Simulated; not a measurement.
# K on Al(110): change of the work function, part 2 of 5

How does K on the longbridge site change the work function of Al(110) as the layer fills?

Plane-wave DFT, PBE-D3(BJ), built-in PAW (the session's first sound run).

So far, work function, upper face (eV): step 2 (the clean slab) 4.00.

### 3. The covered slab, k-mesh 3×4×1, coverage 0.111 ML

System of this step: KAl45 (K/Al(110)). The cell holds 46 atoms: 45 Al and 1 K. Cell: a = 12.150 Å, b = 8.591 Å, c = 26.306 Å, α = 90.0°, β = 90.0°, γ = 90.0°. Vacuum lies along c.

The clean slab as it ended is repeated in the plane and the adsorbate is set on one face; the cell's size fixes the coverage, and the k-mesh shrinks with it to keep the sampling density about even. Adsorbate and upper layers relax, since the dipole depends on the height.

input.yaml

```yaml
crystal:
  lattice:
    - [12.15, 0.0, 0.0]
    - [0.0, 8.5913473914, 0.0]
    - [0.0, 0.0, 26.3060130685]
  atoms:
    - { symbol: Al, position: [0.0, 0.0, 0.3421271014] }
    - { symbol: Al, position: [0.1666666667, 0.1666666667, 0.3965591899] }
    - { symbol: Al, position: [0.0, 0.0, 0.4488041857] }
    - { symbol: Al, position: [0.1666666667, 0.1666666667, 0.5041325307] }
    - { symbol: Al, position: [0.0, 0.0, 0.5539546427] }
    - { symbol: Al, position: [0.0, 0.3333333333, 0.3421271014] }
    - { symbol: Al, position: [0.1666666667, 0.5, 0.3965591899] }
    - { symbol: Al, position: [0.0, 0.3333333333, 0.4488041857] }
    - { symbol: Al, position: [0.1666666667, 0.5, 0.5041325307] }
    - { symbol: Al, position: [0.0, 0.3333333333, 0.5539546427] }
    - { symbol: Al, position: [0.0, 0.6666666667, 0.3421271014] }
    - { symbol: Al, position: [0.1666666667, 0.8333333333, 0.3965591899] }
    - { symbol: Al, position: [0.0, 0.6666666667, 0.4488041857] }
    - { symbol: Al, position: [0.1666666667, 0.8333333333, 0.5041325307] }
    - { symbol: Al, position: [0.0, 0.6666666667, 0.5539546427] }
    - { symbol: Al, position: [0.3333333333, 0.0, 0.3421271014] }
    - { symbol: Al, position: [0.5, 0.1666666667, 0.3965591899] }
    - { symbol: Al, position: [0.3333333333, 0.0, 0.4488041857] }
    - { symbol: Al, position: [0.5, 0.1666666667, 0.5041325307] }
    - { symbol: Al, position: [0.3333333333, 0.0, 0.5539546427] }
    - { symbol: Al, position: [0.3333333333, 0.3333333333, 0.3421271014] }
    - { symbol: Al, position: [0.5, 0.5, 0.3965591899] }
    - { symbol: Al, position: [0.3333333333, 0.3333333333, 0.4488041857] }
    - { symbol: Al, position: [0.5, 0.5, 0.5041325307] }
    - { symbol: Al, position: [0.3333333333, 0.3333333333, 0.5539546427] }
    - { symbol: Al, position: [0.3333333333, 0.6666666667, 0.3421271014] }
    - { symbol: Al, position: [0.5, 0.8333333333, 0.3965591899] }
    - { symbol: Al, position: [0.3333333333, 0.6666666667, 0.4488041857] }
    - { symbol: Al, position: [0.5, 0.8333333333, 0.5041325307] }
    - { symbol: Al, position: [0.3333333333, 0.6666666667, 0.5539546427] }
    - { symbol: Al, position: [0.6666666667, 0.0, 0.3421271014] }
    - { symbol: Al, position: [0.8333333333, 0.1666666667, 0.3965591899] }
    - { symbol: Al, position: [0.6666666667, 0.0, 0.4488041857] }
    - { symbol: Al, position: [0.8333333333, 0.1666666667, 0.5041325307] }
    - { symbol: Al, position: [0.6666666667, 0.0, 0.5539546427] }
    - { symbol: Al, position: [0.6666666667, 0.3333333333, 0.3421271014] }
    - { symbol: Al, position: [0.8333333333, 0.5, 0.3965591899] }
    - { symbol: Al, position: [0.6666666667, 0.3333333333, 0.4488041857] }
    - { symbol: Al, position: [0.8333333333, 0.5, 0.5041325307] }
    - { symbol: Al, position: [0.6666666667, 0.3333333333, 0.5539546427] }
    - { symbol: Al, position: [0.6666666667, 0.6666666667, 0.3421271014] }
    - { symbol: Al, position: [0.8333333333, 0.8333333333, 0.3965591899] }
    - { symbol: Al, position: [0.6666666667, 0.6666666667, 0.4488041857] }
    - { symbol: Al, position: [0.8333333333, 0.8333333333, 0.5041325307] }
    - { symbol: Al, position: [0.6666666667, 0.6666666667, 0.5539546427] }
    - { symbol: K, position: [0.1666666667, 0.0, 0.6578728986] }
kpoints:
  mp_grid: { grid: [3, 4, 1] }
hamiltonian:
  xc: pbe
  dispersion: d3bj
scf:
  occupations: { method: fermi_dirac, width: 0.1 }
  convergence: { dr2_threshold: 1.0e-08 }
efield:
  axis: 3
  dipole_correction: true
  ramp_position: 0.97
  ramp_width: 0.06
relax:
  f_tol: 0.02
  max_steps: 60
  constraints:
    - { sites: [0, 1, 5, 6, 10, 11, 15, 16, 20, 21, 25, 26, 30, 31, 35, 36, 40, 41] }
output:
  bader: true
  write_potential: true
  write_density: true
  volumetric_format: npy
```

Command:

```console
dft run input.yaml --threads 4 --pin off --max-ram 6144MiB --backend cpu --events-out ev --progress --plain --runs-dir out
```

Numbers of over 12 decimals in the logs are rounded to 6 here.

Output:

```text
[...]
Crystal: 46 atoms, lattice volume = 2745.950 Å³
Basis set: ecut = 420 eV, 53703 PW (Γ), exchange–correlation on 180×120×360 points (8 copies of the dense FFT grid, shifted against one another)
Bands: 118, of which v1, the nominal top of the filled ones, is band 72 counted from 1 (71 counted from 0)
Symmetry: 4 space group operations
[...]
k-points: 6 of 12
[...]
SCF iter   1: F=—  HF=-25724.294695 eV  |F-HF|=—  |Δ(HF+E_count)|=         —  Δρ=1.21e-3  dr2=2.72e-1  ethr=1.77e-3  p=0.911 e·Å  D=6.00e-2 V/Å  ΔV_dip=-1.58 eV  dr2_dipole=1.02e-2  V_vac-E_F(+/−)=2.41/3.99 eV  ⟨swp⟩=19.3  Hψ=5643  notcnv=0  defer=6
[...]
SCF iter   8: F=-25724.290099 eV  HF=-25724.290099 eV  |F-HF|=2.77e-9  |Δ(HF+E_count)|=   4.00e-8  Δρ=1.41e-7  dr2=7.90e-10  ethr=6.94e-12  p=0.935 e·Å  D=6.16e-2 V/Å  ΔV_dip=-1.62 eV  dr2_dipole=2.35e-13  V_vac-E_F(+/−)=2.36/3.98 eV  ⟨swp⟩=9.7  Hψ=4180  notcnv=0
SCF 1 converged in 8 iterations: F = -25724.290099 eV  dr2 = 7.90e-10
[...]
relax step   1: F+E_penalty+E_count = -25724.29009925 eV  Δ(F+E_penalty+E_count) = +0.000e0 eV  max|allowed force component| = 2.773e-1 eV/Å  Δτ_max = 0.0000 Å  (8 SCF iters, accepted)
[...]
SCF iter   8: F=-25724.351260 eV  HF=-25724.351260 eV  |F-HF|=3.44e-9  |Δ(HF+E_count)|=   8.65e-8  Δρ=1.08e-7  dr2=5.69e-10  ethr=6.94e-12  p=0.888 e·Å  D=5.85e-2 V/Å  ΔV_dip=-1.54 eV  dr2_dipole=1.83e-13  V_vac-E_F(+/−)=2.45/3.99 eV  ⟨swp⟩=10.5  Hψ=4686  notcnv=0
SCF 2 converged in 8 iterations: F = -25724.351260 eV  dr2 = 5.69e-10
[...]
relax step   2: F+E_penalty+E_count = -25724.35126032 eV  Δ(F+E_penalty+E_count) = -6.116e-2 eV  max|allowed force component| = 2.442e-1 eV/Å  Δτ_max = 0.1720 Å  (8 SCF iters, accepted)
SCF iter   1: F=—  HF=-25724.374654 eV  |F-HF|=—  |Δ(HF+E_count)|=         —  Δρ=4.79e-4  dr2=1.55e-2  ethr=4.72e-4  p=0.888 e·Å  D=5.85e-2 V/Å  ΔV_dip=-1.54 eV  dr2_dipole=3.23e-3  V_vac-E_F(+/−)=2.45/3.99 eV  ⟨swp⟩=5.8  Hψ=2097  notcnv=0  defer=10
[...]
SCF iter   8: F=-25724.379351 eV  HF=-25724.379351 eV  |F-HF|=4.23e-9  |Δ(HF+E_count)|=   3.28e-8  Δρ=1.35e-7  dr2=1.39e-9  ethr=6.94e-12  p=0.797 e·Å  D=5.25e-2 V/Å  ΔV_dip=-1.38 eV  dr2_dipole=1.64e-10  V_vac-E_F(+/−)=2.61/3.99 eV  ⟨swp⟩=10.0  Hψ=4504  notcnv=0
SCF 3 converged in 8 iterations: F = -25724.379351 eV  dr2 = 1.39e-9
relax step   3: F+E_penalty+E_count = -25724.37935076 eV  Δ(F+E_penalty+E_count) = -2.809e-2 eV  max|allowed force component| = 5.056e-2 eV/Å  Δτ_max = 0.1924 Å  (8 SCF iters, accepted)
[...]
relax step   4: F+E_penalty+E_count = -25724.38102919 eV  Δ(F+E_penalty+E_count) = -1.678e-3 eV  max|allowed force component| = 2.074e-2 eV/Å  Δτ_max = 0.0437 Å  (7 SCF iters, accepted)
SCF iter   1: F=—  HF=-25724.381723 eV  |F-HF|=—  |Δ(HF+E_count)|=         —  Δρ=1.09e-4  dr2=2.83e-3  ethr=1.65e-5  p=0.790 e·Å  D=5.20e-2 V/Å  ΔV_dip=-1.37 eV  dr2_dipole=2.45e-4  V_vac-E_F(+/−)=2.62/3.99 eV  ⟨swp⟩=2.0  Hψ=1525  notcnv=0  defer=11
[...]
SCF iter   6: F=-25724.382092 eV  HF=-25724.382092 eV  |F-HF|=5.65e-9  |Δ(HF+E_count)|=   8.60e-8  Δρ=1.47e-7  dr2=9.26e-10  ethr=6.94e-12  p=0.790 e·Å  D=5.21e-2 V/Å  ΔV_dip=-1.37 eV  dr2_dipole=2.24e-11  V_vac-E_F(+/−)=2.62/3.99 eV  ⟨swp⟩=10.5  Hψ=4377  notcnv=0
SCF 5 converged in 6 iterations: F = -25724.382092 eV  dr2 = 9.26e-10
relax step   5: F+E_penalty+E_count = -25724.38209215 eV  Δ(F+E_penalty+E_count) = -1.063e-3 eV  max|allowed force component| = 1.950e-3 eV/Å  Δτ_max = 0.0125 Å  (6 SCF iters, accepted)
NSCF: frozen V_eff on 6 k-points
[...]
SCF converged after 6 iterations
Free energy (F): -25724.382092 eV
[...]
Internal energy: -25723.762385 eV  (E = F + TS)
E sigma→0 (E₀):  -25724.072239 eV
Entropy (-TS):   -0.619707 eV (-13.472 meV/atom)
Fermi energy:    -0.113686 eV
Dipole field:    D = 0.052071 V/Å  (p = 0.790189 e·Å, saw-weighted, corrected)
Work function:   Φ+ = 2.6169 eV   Φ− = 3.9867 eV
[...]
--- Forces (eV/Å), atoms counted from 1 ---
  atom   1  Al    -0.00115340     0.00000000     0.18808120
  atom   2  Al     0.00000000     0.01523851    -0.21644784
  atom   3  Al     0.00084845     0.00000000    -0.00033798
  atom   4  Al     0.00000000     0.00092064    -0.00072378
  atom   5  Al     0.00053090     0.00000000    -0.00092401
  atom   6  Al     0.00171180     0.00062333     0.24423375
  atom   7  Al     0.00000000     0.00000000    -0.22184589
  atom   8  Al     0.00071256    -0.00043341    -0.00073564
  atom   9  Al     0.00000000     0.00000000    -0.00174127
  atom  10  Al    -0.00010399     0.00195048    -0.00083255
  atom  11  Al     0.00171180    -0.00062333     0.24423375
  atom  12  Al     0.00000000    -0.01523851    -0.21644784
  atom  13  Al     0.00071256     0.00043341    -0.00073564
  atom  14  Al     0.00000000    -0.00092064    -0.00072378
  atom  15  Al    -0.00010399    -0.00195048    -0.00083255
  atom  16  Al     0.00115340     0.00000000     0.18808120
  atom  17  Al    -0.02176192     0.01933336    -0.25447485
  atom  18  Al    -0.00084845     0.00000000    -0.00033798
  atom  19  Al    -0.00066528    -0.00065498     0.00034476
  atom  20  Al    -0.00053090     0.00000000    -0.00092401
  atom  21  Al    -0.00171180     0.00062333     0.24423375
  atom  22  Al    -0.05339614     0.00000000    -0.22395414
  atom  23  Al    -0.00071256    -0.00043341    -0.00073564
  atom  24  Al     0.00095482     0.00000000     0.00025865
  atom  25  Al     0.00010399     0.00195048    -0.00083255
  atom  26  Al    -0.00171180    -0.00062333     0.24423375
  atom  27  Al    -0.02176192    -0.01933336    -0.25447485
  atom  28  Al    -0.00071256     0.00043341    -0.00073564
  atom  29  Al    -0.00066528     0.00065498     0.00034476
  atom  30  Al     0.00010399    -0.00195048    -0.00083255
  atom  31  Al     0.00000000     0.00000000     0.26124009
  atom  32  Al     0.02176192     0.01933336    -0.25447485
  atom  33  Al     0.00000000     0.00000000    -0.00005036
  atom  34  Al     0.00066528    -0.00065498     0.00034476
  atom  35  Al     0.00000000     0.00000000    -0.00125688
  atom  36  Al     0.00000000    -0.00639079     0.25698398
  atom  37  Al     0.05339614     0.00000000    -0.22395414
  atom  38  Al     0.00000000    -0.00028140     0.00015829
  atom  39  Al    -0.00095482     0.00000000     0.00025865
  atom  40  Al     0.00000000     0.00038763     0.00128910
  atom  41  Al     0.00000000     0.00639079     0.25698398
  atom  42  Al     0.02176192    -0.01933336    -0.25447485
  atom  43  Al     0.00000000     0.00028140     0.00015829
  atom  44  Al     0.00066528     0.00065498     0.00034476
  atom  45  Al     0.00000000    -0.00038763     0.00128910
  atom  46  K      0.00000000     0.00000000     0.00075736
  max |Σ_I F_I| component: 1.18e-5 eV/Å
--- Band table (eV; the first three rows and the last of 6) ---
  k-point 0: bands = [... 68 lower, -0.5668, -0.5593, -0.5421, -0.5405, -0.1148, -0.0842, -0.0837, -0.0744, ... 42 higher]
  k-point 1: bands = [... 68 lower, -0.4021, -0.1122, -0.1067, -0.0884, 0.0547, 0.1955, 0.2970, 0.3008, ... 42 higher]
  k-point 2: bands = [... 68 lower, -0.5271, -0.5238, -0.5072, -0.4586, -0.3411, -0.3190, 0.4236, 0.6218, ... 42 higher]
  k-point 5: bands = [... 68 lower, -0.4653, 0.0107, 0.2138, 0.2571, 0.4084, 0.4174, 0.4410, 0.4984, ... 42 higher]
--- Relaxed structure (5 steps of the walk, 5 accepted, 0 SCFs on fresh bases) ---
  F+E_penalty+E_count = -25724.38209215 eV   max|allowed force component| = 1.950e-3 eV/Å
  atoms:
    - { symbol: Al, position: [1.666665959832375e-11, 0.0, 0.3421271014] }
    - { symbol: Al, position: [0.166667, 0.1666666667, 0.396559] }
    - { symbol: Al, position: [4.384367622538382e-5, 0.0, 0.447426] }
    - { symbol: Al, position: [0.166667, 0.165230, 0.503527] }
    - { symbol: Al, position: [-0.00865313, 0.0, 0.550031] }
    - { symbol: Al, position: [1.666665959832375e-11, 0.3333333333, 0.3421271014] }
    - { symbol: Al, position: [0.166667, 0.5, 0.396559] }
    - { symbol: Al, position: [0.000538197, 0.333576, 0.448529] }
    - { symbol: Al, position: [0.166667, 0.5, 0.503345] }
    - { symbol: Al, position: [0.000733254, 0.333085, 0.553446] }
    - { symbol: Al, position: [1.666665959832375e-11, 0.6666666667, 0.3421271014] }
    - { symbol: Al, position: [0.166667, 0.8333333333, 0.396559] }
    - { symbol: Al, position: [0.000538197, 0.666424, 0.448529] }
    - { symbol: Al, position: [0.166667, 0.834770, 0.503527] }
    - { symbol: Al, position: [0.000733254, 0.666915, 0.553446] }
    - { symbol: Al, position: [0.333333, 0.0, 0.3421271014] }
    - { symbol: Al, position: [0.500000, 0.1666666667, 0.396559] }
    - { symbol: Al, position: [0.333289, 0.0, 0.447426] }
    - { symbol: Al, position: [0.501502, 0.169322, 0.502336] }
    - { symbol: Al, position: [0.341986, 0.0, 0.550031] }
    - { symbol: Al, position: [0.333333, 0.3333333333, 0.3421271014] }
    - { symbol: Al, position: [0.500000, 0.5, 0.396559] }
    - { symbol: Al, position: [0.332795, 0.333576, 0.448529] }
    - { symbol: Al, position: [0.499038, 0.5, 0.503457] }
    - { symbol: Al, position: [0.332600, 0.333085, 0.553446] }
    - { symbol: Al, position: [0.333333, 0.6666666667, 0.3421271014] }
    - { symbol: Al, position: [0.500000, 0.8333333333, 0.396559] }
    - { symbol: Al, position: [0.332795, 0.666424, 0.448529] }
    - { symbol: Al, position: [0.501502, 0.830678, 0.502336] }
    - { symbol: Al, position: [0.332600, 0.666915, 0.553446] }
    - { symbol: Al, position: [0.666667, 0.0, 0.3421271014] }
    - { symbol: Al, position: [0.833333, 0.1666666667, 0.396559] }
    - { symbol: Al, position: [0.666667, 0.0, 0.448126] }
    - { symbol: Al, position: [0.831832, 0.169322, 0.502336] }
    - { symbol: Al, position: [0.666667, 0.0, 0.552419] }
    - { symbol: Al, position: [0.666667, 0.3333333333, 0.3421271014] }
    - { symbol: Al, position: [0.833333, 0.5, 0.396559] }
    - { symbol: Al, position: [0.666667, 0.334804, 0.448097] }
    - { symbol: Al, position: [0.834295, 0.5, 0.503457] }
    - { symbol: Al, position: [0.666667, 0.333914, 0.552659] }
    - { symbol: Al, position: [0.666667, 0.6666666667, 0.3421271014] }
    - { symbol: Al, position: [0.833333, 0.8333333333, 0.396559] }
    - { symbol: Al, position: [0.666667, 0.665196, 0.448097] }
    - { symbol: Al, position: [0.831832, 0.830678, 0.502336] }
    - { symbol: Al, position: [0.666667, 0.666086, 0.552659] }
    - { symbol: K, position: [0.166667, 0.0, 0.643558] }
--- Bader charges: 46 sites ---
  site symbol  charge [e]  shift [e]
     0     Al      0.0614     0.0003
     1     Al     -0.0349     0.0000
     2     Al     -0.0636     0.0011
     3     Al      0.0135     0.0000
     4     Al     -0.1964     0.0008
     5     Al      0.0577     0.0002
     6     Al     -0.0390     0.0000
     7     Al     -0.0603     0.0005
     8     Al      0.0284     0.0000
     9     Al     -0.0542     0.0003
    10     Al      0.0577     0.0002
    11     Al     -0.0349     0.0000
    12     Al     -0.0603     0.0005
    13     Al      0.0135     0.0000
    14     Al     -0.0542     0.0003
    15     Al      0.0614     0.0003
    16     Al     -0.0378     0.0000
    17     Al     -0.0636     0.0011
    18     Al      0.0323     0.0000
    19     Al     -0.1964     0.0008
    20     Al      0.0577     0.0002
    21     Al     -0.0387     0.0000
    22     Al     -0.0603     0.0005
    23     Al      0.0258     0.0000
    24     Al     -0.0542     0.0003
    25     Al      0.0577     0.0002
    26     Al     -0.0378     0.0000
    27     Al     -0.0603     0.0005
    28     Al      0.0323     0.0000
    29     Al     -0.0542     0.0003
    30     Al      0.0651     0.0003
    31     Al     -0.0378     0.0000
    32     Al     -0.0735     0.0007
    33     Al      0.0323     0.0000
    34     Al     -0.0070     0.0004
    35     Al      0.0638     0.0003
    36     Al     -0.0387     0.0000
    37     Al     -0.0659     0.0006
    38     Al      0.0258     0.0000
    39     Al     -0.0118     0.0003
    40     Al      0.0638     0.0003
    41     Al     -0.0378     0.0000
    42     Al     -0.0659     0.0006
    43     Al      0.0323     0.0000
    44     Al     -0.0118     0.0003
    45      K      0.7688     0.0000
  estimated error of the sums over rays = 4.6e-4 e
```

It took 5.7 min on 4 threads of Arm Neoverse V2, shared host; peak memory 5 GiB.

Relaxation path:

```csv
step,energy less that of the first step (eV),largest force component (eV/Å)
1,0.0000,0.2773
2,-0.0612,0.2442
3,-0.0893,0.0506
4,-0.0909,0.0207
5,-0.0920,0.0019
```

Forces are held to the 4 operations that the run works with; a distortion that breaks them can't arise in this run.

The atoms that moved most (Å):

```csv
atom,dx,dy,dz,length
K46,0.000,0.000,-0.377,0.377
Al5,-0.105,0.000,-0.103,0.147
Al20,0.105,0.000,-0.103,0.147
Al34,-0.018,0.023,-0.047,0.056
Al44,-0.018,-0.023,-0.047,0.056
Al19,0.018,0.023,-0.047,0.056
Al29,0.018,-0.023,-0.047,0.056
Al35,0.000,0.000,-0.040,0.040
```

This step gave:

```yaml
energy_at_zero_smearing: -25724.0722 eV
work_function_upper_face: 2.617 eV
work_function_lower_face: 3.987 eV
dipole_along_the_normal: 0.7902 e·Å
step_between_the_vacuum_levels: -1.370 eV
```

Running mean over 1.432 Å of the planar mean; the ramp of the sawtooth is left out. Electron's electrostatic potential energy less the Fermi level against z:

```csv
z (Å),electron's electrostatic potential energy less the Fermi level (eV)
4,3.99
5,3.98
6,3.95
7,3.59
8,0.690
9,-3.58
10,-4.64
11,-4.94
12,-4.74
13,-4.81
14,-4.97
15,-1.95
16,1.87
17,2.11
18,2.44
19,2.61
20,2.62
21,2.62
22,2.62
23,2.62
```

The relaxation took 5 steps and lowered the energy by 0.092 eV; the largest force on the free atoms ends at 0.0019 eV/Å.

The covered face has 2.62 eV, -1.39 eV against the clean one; the bare back face has moved by -0.01 eV, a measure of how thin the slab is.

[end of part 2 of 5]

[Logs are printed without paths, hosts, clocks, repeated set-up lines and the standing remarks that a program may print on its own settings, such as how far it seeks lower states.]

[Hosts, paths, dates, database ids (printed as entryN), source tags and the programs' standing remarks are cut or masked in the printed files.]

[Maps of the electrostatic potential energy from the program leave out the sawtooth potential of an applied field or a dipole correction, so their vacuum need not be flat; planar profiles and work functions include it.]
